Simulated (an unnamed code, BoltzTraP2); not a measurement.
# Strain and the band edges of Ba2SeO (invented, CuAu-ordered zincblende type)

What does a small strain do to the gap and valleys of Ba2SeO (invented, CuAu-ordered zincblende type)? The cell was relaxed beforehand at this level; its volume lies 17.1 % under that of the starting entry.

Method: DFT PBE, scalar-relativistic, plane waves, PAW, in the unnamed code.

### 1. Set-up

It takes space group P-4m2 (No. 115, tetragonal). Conventional cell: a = 4.668 Å, b = 4.668 Å, c = 6.527 Å, α = 90.00°, β = 90.00°, γ = 90.00°. Nearest to O lie 4 Ba at 2.64 Å. Nearest to Se lie 4 Ba at 3.10 Å. Ba has 2 O at 2.64 Å and 2 Se at 3.10 Å nearest. Farther neighbours and most contacts between anions are not listed.

### 2. Tight relaxation

The runs that follow take small differences, which need a base closer to rest than an ordinary relaxation gives.

input.yaml

```yaml
crystal:
  lattice:
    - [4.6678727567, 0.0, 0.0]
    - [0.0, 4.6678727567, 0.0]
    - [0.0, 0.0, 6.5266959482]
  atoms:
    - { symbol: O, position: [0.0, 0.0, 0.0] }
    - { symbol: Se, position: [0.5, 0.5, 0.5] }
    - { symbol: Ba, position: [0.0, 0.5, 0.1876489395] }
    - { symbol: Ba, position: [0.5, 0.0, 0.8123510605] }
kpoints:
  mp_grid: { grid: [6, 6, 4] }
hamiltonian:
  xc: pbe
scf:
  occupations: { method: fixed }
output:
  forces: true
  stress: true
  eigenvalues: true
relax:
  adjacent_minimum: "off"
  f_tol: 0.001
  max_steps: 60
  cell: { stress_tol: 0.01 }
```

On the command line:

```sh
$ dft run input.yaml --threads 2 --pin off --max-ram 5120MiB --backend cpu --events-out ev --progress --plain --runs-dir out
```

Numbers of over 12 decimals in the logs are rounded to 6 here.

Log:

```text
Engine: dft, x86_64-unknown-linux-gnu
Pseudopotentials: kind: paw
Pseudopotential: O, paw, valence charge 6, recommended cutoff 420 eV (normal), O.paw
Pseudopotential: Se, paw, valence charge 16, recommended cutoff 420 eV (normal), Se.paw
Pseudopotential: Ba, paw, valence charge 10, recommended cutoff 420 eV (normal), Ba.paw
Functional definition: PBE
  parameter kappa = 0.804
[...]
F+E_penalty+E_count = -17941.47288965 eV   max|allowed force component| = 5.316e-4 eV/Å   (the final SCF, on the basis selected at the relaxed cell)
  cell:  # Å, volume = 142.0866 Å³
    - [4.678625, 0, 0]
    - [0, 4.678625, 0.0]
    - [0, 0.0, 6.491075]
  atoms:
    - { symbol: O, position: [0, 0, 0] }
    - { symbol: Se, position: [0.5, 0.5, 0.5] }
    - { symbol: Ba, position: [0, 0.5, 0.186893] }
    - { symbol: Ba, position: [0.5, 0, 0.813107] }
[key lines of the parts left out:]
SCF converged after 8 iterations
Free energy (F): -17941.472890 eV
Fermi energy:    4.952327 eV
P = ⅓ Tr σ = -0.0005 GPa (-0.005 kbar)
```

It took 35 s on 2 threads of Intel Xeon Platinum 8488C (Sapphire Rapids), shared host; peak memory 0.49 GiB.

Step by step:

```
step  energy less that of the first step (eV)  largest force component (eV/Å)  pressure (GPa)  volume (Å³)
   1                                   0.0000                          0.0029           -0.01       142.21
   2                                  -0.0001                          0.0071            0.01       142.09
   3                                  -0.0001                          0.0012            0.00       142.12
   4                                  -0.0001                          0.0023            0.00       142.13
   5                                  -0.0001                          0.0046            0.00       142.12
   6                                  -0.0001                          0.0027            0.00       142.10
   7                                  -0.0001                          0.0005            0.00       142.09
  8*                                  -0.0001                          0.0005            0.00       142.09
```

Relaxation steps marked * repeat the geometry before them on a plane-wave basis chosen anew for their cell, so energy and pressure can jump there.

Forces are held to the 8 operations that the run works with; a distortion that breaks them can't arise in this run.

```
conventional cell, symmetrised  before  after  change
                         a (Å)   4.668  4.679  +0.2 %
                         b (Å)   4.668  4.679  +0.2 %
                         c (Å)   6.527  6.491  -0.5 %
              volume (Å³/atom)   35.55  35.52  -0.1 %
```

Final coordinates:

```xyz
4
Lattice="4.6786 0.0000 0.0000 0.0000 4.6786 0.0000 0.0000 0.0000 6.4911" Properties=species:S:1:pos:R:3 pbc="T T T"
O     0.0000    0.0000    0.0000
Se    2.3393    2.3393    3.2455
Ba    0.0000    2.3393    1.2131
Ba    2.3393    0.0000    5.2779
```

Numbers from this step:

- free energy: -17941.4729 eV
- pressure: -4.74e-4 GPa
- energy per atom: -4485.3682 eV
- volume per atom: 35.52 Å³
- VBM k: 0, 0, 0
- CBM k: 0, 0, 0
- gap on the ground-state mesh: 1.843 eV
- direct gap on the ground-state mesh: 1.843 eV

### 3. Curvature at the band edges

Central differences along 13 directions give the curvature at each extremum. Two step lengths are used, which the caption names.

input.yaml

```yaml
crystal:
  lattice:
    - [4.6786248088, 0.0, 0.0]
    - [0.0, 4.6786248088, 0.0]
    - [0.0, 0.0, 6.4910753889]
  atoms:
    - { symbol: O, position: [0.0, 0.0, 0.0] }
    - { symbol: Se, position: [0.5, 0.5, 0.5] }
    - { symbol: Ba, position: [0.0, 0.5, 0.1868925938] }
    - { symbol: Ba, position: [0.5, 0.0, 0.8131074062] }
kpoints:
  mp_grid: { grid: [6, 6, 4] }
hamiltonian:
  xc: pbe
scf:
  occupations: { method: gaussian, width: 0.01 }
  n_extra_bands: 10
output:
  eigenvalues: true
  eigenstates:
    kpoints:
      - [0.0, 0.0, 0.0]
      - [0.00595701, 0.0, 0.0]
      - [0.0, 0.00595701, 0.0]
      - [0.0, 0.0, 0.008264694]
      - [0.004212242, 0.004212242, 0.0]
      - [0.004212242, -0.004212242, 0.0]
      - [0.004212242, 0.0, 0.005844021]
      - [0.004212242, 0.0, -0.005844021]
      [... 151 more points cut here ...]
checkpoint:
  read: start.run
  write: ck
  compress: false
  write_wavefunctions: false
  write_every: 100000
```

Log:

```text
Warning: checkpoint.read: basis.xc_grid differs: saved 2, current 1 (points along each axis for each point of the dense box; where the key is left out runs that use forces, runs that use the stress, dielectric runs by a finite field, finite-displacement phonons, runs of phonons.displacement_patterns under a GGA or a meta-GGA, phonons by method: dfpt, dielectric runs by the response, runs on support functions, runs on [...]
[...]
--- Band table (eV; the first three rows and the last of 30) ---
  k-point 0: bands = [... 17 lower, 4.0656, 4.0656, 4.9523, 4.9523, 6.7953, 8.2133, 9.1149, 10.0308, ... 6 higher]
  k-point 1: bands = [... 17 lower, 4.1474, 4.1474, 4.8297, 4.8297, 7.3793, 8.3463, 9.3720, 10.1164, ... 6 higher]
  k-point 2: bands = [... 17 lower, 4.2715, 4.2715, 4.6664, 4.6664, 8.1129, 8.7204, 9.2612, 9.8633, ... 6 higher]
  k-point 29: bands = [... 17 lower, 4.3451, 4.3451, 4.5591, 4.8564, 8.0946, 8.5886, 8.5886, 8.6727, ... 6 higher]
[key lines of the parts left out:]
SCF converged after 2 iterations
Free energy (F): -17941.472976 eV
Fermi energy:    5.873846 eV
```

Run time: 18 s. Hardware: 2 threads; peak memory 0.66 GiB.

Numbers from this step:

| Property | Result |
| --- | --- |
| free energy | -17941.4730 eV |
| gap | 1.843 eV |
| least direct gap at the extrema | 1.843 eV |

Principal masses from central differences at 0.008 and 0.03 1/Å; none where several bands meet, where no mass tensor could be fitted or where the gap at the point is too small for a parabola. Band extrema:

```
      band     point      k1      k2  k3  valleys in the zone  degeneracy  E - E_VBM (eV)  direct gap there (eV)  m1 (m_e)  m2 (m_e)  m3 (m_e)  DOS mass of one valley (m_e)  conductivity mass (m_e)  non-parabolicity (1/eV)
conduction         Γ       0       0   0                    1           1           1.843                  1.843     0.319     0.476     0.476                         0.417                    0.409                        -
   valence         Γ       0       0   0                    1           2               0                  1.843         -         -         -                             -                        -                        -
   valence  Γ-M 0.84  0.4219  0.4219   0                    4           1         -0.0841                  3.156      2.48      6.43      6.84                          4.78                     4.26                        -
```

The refined gap is 1.843 eV, within a few meV of the value on the ground-state mesh. Spin–orbit coupling is left out, and with these heavy atoms it can move the edges and change the masses.

### 4. Strained cell: uniform, +0.5 %

Uniform scaling of the cell gives the volume potentials and the stiffness against it.

The cell differs from the one that the last finished run ended in (a 4.679 → 4.702 Å, b 4.679 → 4.702 Å, c 6.491 → 6.524 Å).

input.yaml

```yaml
crystal:
  lattice:
    - [4.7020179328, 0.0, 0.0]
    - [0.0, 4.7020179328, 0.0]
    - [0.0, 0.0, 6.5235307659]
  atoms:
    - { symbol: O, position: [0.0, 0.0, 0.0] }
    - { symbol: Se, position: [0.5, 0.5, 0.5] }
    - { symbol: Ba, position: [0.0, 0.5, 0.1868925938] }
    - { symbol: Ba, position: [0.5, 0.0, 0.8131074062] }
kpoints:
  mp_grid: { grid: [6, 6, 4] }
hamiltonian:
  xc: pbe
scf:
  occupations: { method: gaussian, width: 0.01 }
  n_extra_bands: 8
output:
  forces: true
  stress: true
  eigenvalues: true
  eigenstates: { kpoints: [[0.0, 0.0, 0.0], [0.0, 0.0, 0.0]] }
  write_potential: true
  volumetric_format: npy
relax:
  adjacent_minimum: "off"
  f_tol: 0.002
  max_steps: 30
```

Log:

```text
[...]
k-point 29: bands = [... 17 lower, 4.2251, 4.2251, 4.4313, 4.7399, 7.9332, 8.4529, 8.4529, 8.5381, ... 4 higher]
--- Relaxed structure (4 steps of the walk, 3 accepted, 0 SCFs on fresh bases) ---
  F+E_penalty+E_count = -17941.46956101 eV   max|allowed force component| = 7.205e-5 eV/Å
  atoms:
    - { symbol: O, position: [0, 0.0, 0.0] }
    - { symbol: Se, position: [0.5, 0.5, 0.500000] }
    - { symbol: Ba, position: [0, 0.5, 0.187335] }
    - { symbol: Ba, position: [0.5, 0.0, 0.812665] }
[key lines of the parts left out:]
SCF converged after 3 iterations
Free energy (F): -17941.469561 eV
Fermi energy:    5.732486 eV
P = ⅓ Tr σ = -0.4901 GPa (-4.901 kbar)
```

Run time: 17 s. Hardware: 2 threads; peak memory 0.51 GiB.

No atom moved by 0.005 Å in the relaxation.

From the run's Fermi level; bands 1 to 21 are filled. Levels at the listed points:

```
k1  k2  k3  band 19 (eV)  band 20 (eV)  band 21 (eV)  band 22 (eV)  band 23 (eV)  band 24 (eV)
 0   0   0        -1.769        -0.913        -0.913        0.9129         2.344         3.234
 0   0   0        -1.769        -0.913        -0.913        0.9129         2.344         3.234
```

The pressure is -0.49 GPa.

### 5. Strained cell: uniform, -0.5 %

The opposite sign, so that central differences cancel the even orders.

The cell differs from the one that the last finished run ended in (a 4.702 → 4.655 Å, b 4.702 → 4.655 Å, c 6.524 → 6.459 Å).

input.yaml, as its differences from that of step 4:

```diff
@@ -2,5 +2,5 @@
   lattice:
-    - [4.7020179328, 0.0, 0.0]
-    - [0.0, 4.7020179328, 0.0]
-    - [0.0, 0.0, 6.5235307659]
+    - [4.6552316847, 0.0, 0.0]
+    - [0.0, 4.6552316847, 0.0]
+    - [0.0, 0.0, 6.458620012]
   atoms:
```

Log:

```text
[...]
Crystal: 4 atoms, lattice volume = 139.966 Å³
Basis set: ecut = 420 eV, 2749 PW (Γ), exchange–correlation on 64×64×90 points (8 copies of the dense FFT grid, shifted against one another)
Bands: 29, of which v1, the nominal top of the filled ones, is band 21 counted from 1 (20 counted from 0)
Symmetry: 8 space group operations
[...]
k-point 29: bands = [... 17 lower, 4.4680, 4.4680, 4.6895, 4.9751, 8.2599, 8.7262, 8.7262, 8.8085, ... 4 higher]
--- Relaxed structure (4 steps of the walk, 3 accepted, 0 SCFs on fresh bases) ---
  F+E_penalty+E_count = -17941.46947373 eV   max|allowed force component| = 3.893e-5 eV/Å
  atoms:
    - { symbol: O, position: [0, 0.0, 0] }
    - { symbol: Se, position: [0.5, 0.5, 0.5] }
    - { symbol: Ba, position: [0, 0.5, 0.186431] }
    - { symbol: Ba, position: [0.5, 0.0, 0.813569] }
[key lines of the parts left out:]
SCF converged after 4 iterations
Free energy (F): -17941.469474 eV
Fermi energy:    6.018179 eV
P = ⅓ Tr σ = 0.5225 GPa (5.225 kbar)
```

Elapsed: 17 s, on 2 threads; peak memory 0.51 GiB.

No atom moved by 0.005 Å in the relaxation.

From the run's Fermi level; bands 1 to 21 are filled. Levels at the listed points:

```
k1  k2  k3  band 19 (eV)  band 20 (eV)  band 21 (eV)  band 22 (eV)  band 23 (eV)  band 24 (eV)
 0   0   0        -1.848       -0.9298       -0.9298        0.9298         2.334         3.248
 0   0   0        -1.848       -0.9298       -0.9298        0.9298         2.334         3.248
```

The pressure is 0.52 GPa.

### 6. Strained cell: along x, +0.5 %

A stretch along x gives the potentials and stresses for that axis.

The cell differs from the one that the last finished run ended in (a 4.655 → 4.702 Å, b 4.655 → 4.679 Å, c 6.459 → 6.491 Å).

input.yaml, as its differences from that of step 5:

```diff
@@ -2,5 +2,5 @@
   lattice:
-    - [4.6552316847, 0.0, 0.0]
-    - [0.0, 4.6552316847, 0.0]
-    - [0.0, 0.0, 6.458620012]
+    - [4.7020179328, 0.0, 0.0]
+    - [0.0, 4.6786248088, 0.0]
+    - [0.0, 0.0, 6.4910753889]
   atoms:
```

Log:

```text
[...]
Crystal: 4 atoms, lattice volume = 142.797 Å³
Basis set: ecut = 420 eV, 2777 PW (Γ), exchange–correlation on 64×64×90 points (8 copies of the dense FFT grid, shifted against one another)
Bands: 29, of which v1, the nominal top of the filled ones, is band 21 counted from 1 (20 counted from 0)
Symmetry: 4 space group operations
[...]
--- Relaxed structure (4 steps of the walk, 4 accepted, 0 SCFs on fresh bases) ---
  F+E_penalty+E_count = -17941.47237674 eV   max|allowed force component| = 2.175e-4 eV/Å
  atoms:
    - { symbol: O, position: [0.0, 0, -0.000287808] }
    - { symbol: Se, position: [0.5, 0.500000, 0.499491] }
    - { symbol: Ba, position: [0.0, 0.500000, 0.187209] }
    - { symbol: Ba, position: [0.5, 0, 0.813588] }
[key lines of the parts left out:]
SCF converged after 5 iterations
Free energy (F): -17941.472377 eV
Fermi energy:    5.828071 eV
P = ⅓ Tr σ = -0.1727 GPa (-1.727 kbar)
```

The job ended after 25 s (2 threads; peak memory 0.54 GiB).

Hardly anything moved in the relaxation; the energy changed by under 0.2 meV an atom.

From the run's Fermi level; bands 1 to 21 are filled. Levels at the listed points:

```
k1  k2  k3  band 19 (eV)  band 20 (eV)  band 21 (eV)  band 22 (eV)  band 23 (eV)  band 24 (eV)
 0   0   0         -1.79       -0.9265       -0.9184        0.9184         2.337         3.241
 0   0   0         -1.79       -0.9265       -0.9184        0.9184         2.337         3.241
```

### 7. Strained cell: along x, -0.5 %

The same strain reversed: the difference of the two runs gives the linear term.

The cell differs from the one that the last finished run ended in (a 4.702 → 4.655 Å).

input.yaml, as its differences from that of step 6:

```diff
@@ -2,3 +2,3 @@
   lattice:
-    - [4.7020179328, 0.0, 0.0]
+    - [4.6552316847, 0.0, 0.0]
     - [0.0, 4.6786248088, 0.0]
```

Log:

```text
[...]
Crystal: 4 atoms, lattice volume = 141.376 Å³
Basis set: ecut = 420 eV, 2757 PW (Γ), exchange–correlation on 64×64×90 points (8 copies of the dense FFT grid, shifted against one another)
Bands: 29, of which v1, the nominal top of the filled ones, is band 21 counted from 1 (20 counted from 0)
Symmetry: 4 space group operations
[...]
k-point 47: bands = [... 17 lower, 4.3817, 4.3916, 4.6012, 4.8941, 8.1505, 8.6321, 8.6351, 8.7178, ... 4 higher]
--- Relaxed structure (4 steps of the walk, 4 accepted, 0 SCFs on fresh bases) ---
  F+E_penalty+E_count = -17941.47233825 eV   max|allowed force component| = 1.052e-3 eV/Å
  atoms:
    - { symbol: O, position: [0.0, 0, 0.000312514] }
    - { symbol: Se, position: [0.5, 0.500000, 0.500485] }
    - { symbol: Ba, position: [0.0, 0.500000, 0.186559] }
    - { symbol: Ba, position: [0.5, 0, 0.812644] }
[key lines of the parts left out:]
SCF converged after 5 iterations
Free energy (F): -17941.472338 eV
Fermi energy:    5.923993 eV
P = ⅓ Tr σ = 0.1751 GPa (1.751 kbar)
```

The job ended after 24 s (2 threads; peak memory 0.54 GiB).

Hardly anything moved in the relaxation; the energy changed by under 0.2 meV an atom.

From the run's Fermi level; bands 1 to 21 are filled. Levels at the listed points:

```
k1  k2  k3  band 19 (eV)  band 20 (eV)  band 21 (eV)  band 22 (eV)  band 23 (eV)  band 24 (eV)
 0   0   0        -1.822       -0.9282       -0.9201        0.9201         2.337         3.237
 0   0   0        -1.822       -0.9282       -0.9201        0.9201         2.337         3.237
```

### 8. Strained cell: along z, +0.5 %

A stretch along z gives the potentials and stresses for that axis.

The cell differs from the one that the last finished run ended in (a 4.655 → 4.679 Å, c 6.491 → 6.524 Å).

input.yaml, as its differences from that of step 7:

```diff
@@ -2,5 +2,5 @@
   lattice:
-    - [4.6552316847, 0.0, 0.0]
+    - [4.6786248088, 0.0, 0.0]
     - [0.0, 4.6786248088, 0.0]
-    - [0.0, 0.0, 6.4910753889]
+    - [0.0, 0.0, 6.5235307659]
   atoms:
```

Log:

```text
[...]
Crystal: 4 atoms, lattice volume = 142.797 Å³
Basis set: ecut = 420 eV, 2765 PW (Γ), exchange–correlation on 64×64×90 points (8 copies of the dense FFT grid, shifted against one another)
Bands: 29, of which v1, the nominal top of the filled ones, is band 21 counted from 1 (20 counted from 0)
Symmetry: 8 space group operations
[...]
k-point 29: bands = [... 17 lower, 4.3066, 4.3066, 4.5142, 4.8137, 8.0428, 8.5419, 8.5419, 8.6282, ... 4 higher]
--- Relaxed structure (4 steps of the walk, 3 accepted, 0 SCFs on fresh bases) ---
  F+E_penalty+E_count = -17941.47253804 eV   max|allowed force component| = 1.224e-4 eV/Å
  atoms:
    - { symbol: O, position: [0, 0.0, 0.0] }
    - { symbol: Se, position: [0.5, 0.5, 0.5] }
    - { symbol: Ba, position: [0, 0.5, 0.187464] }
    - { symbol: Ba, position: [0.5, 0.0, 0.812536] }
[key lines of the parts left out:]
SCF converged after 4 iterations
Free energy (F): -17941.472538 eV
Fermi energy:    5.827064 eV
P = ⅓ Tr σ = -0.1576 GPa (-1.576 kbar)
```

Run time: 17 s. Hardware: 2 threads; peak memory 0.5 GiB.

From the run's Fermi level; bands 1 to 21 are filled. Levels at the listed points:

```
k1  k2  k3  band 19 (eV)  band 20 (eV)  band 21 (eV)  band 22 (eV)  band 23 (eV)  band 24 (eV)
 0   0   0        -1.801       -0.9145       -0.9145        0.9145         2.344         3.231
 0   0   0        -1.801       -0.9145       -0.9145        0.9145         2.344         3.231
```

(Continued in part 2 of 2.)

[Launcher and loader lines and one remark on files are left out of these logs.]

[Logs are printed without paths, hosts, clocks, repeated set-up lines and the standing remarks that a program may print on its own settings, such as how far it seeks lower states.]

[Hosts, paths, dates, database ids (printed as entryN), source tags and the programs' standing remarks are cut or masked in the printed files.]
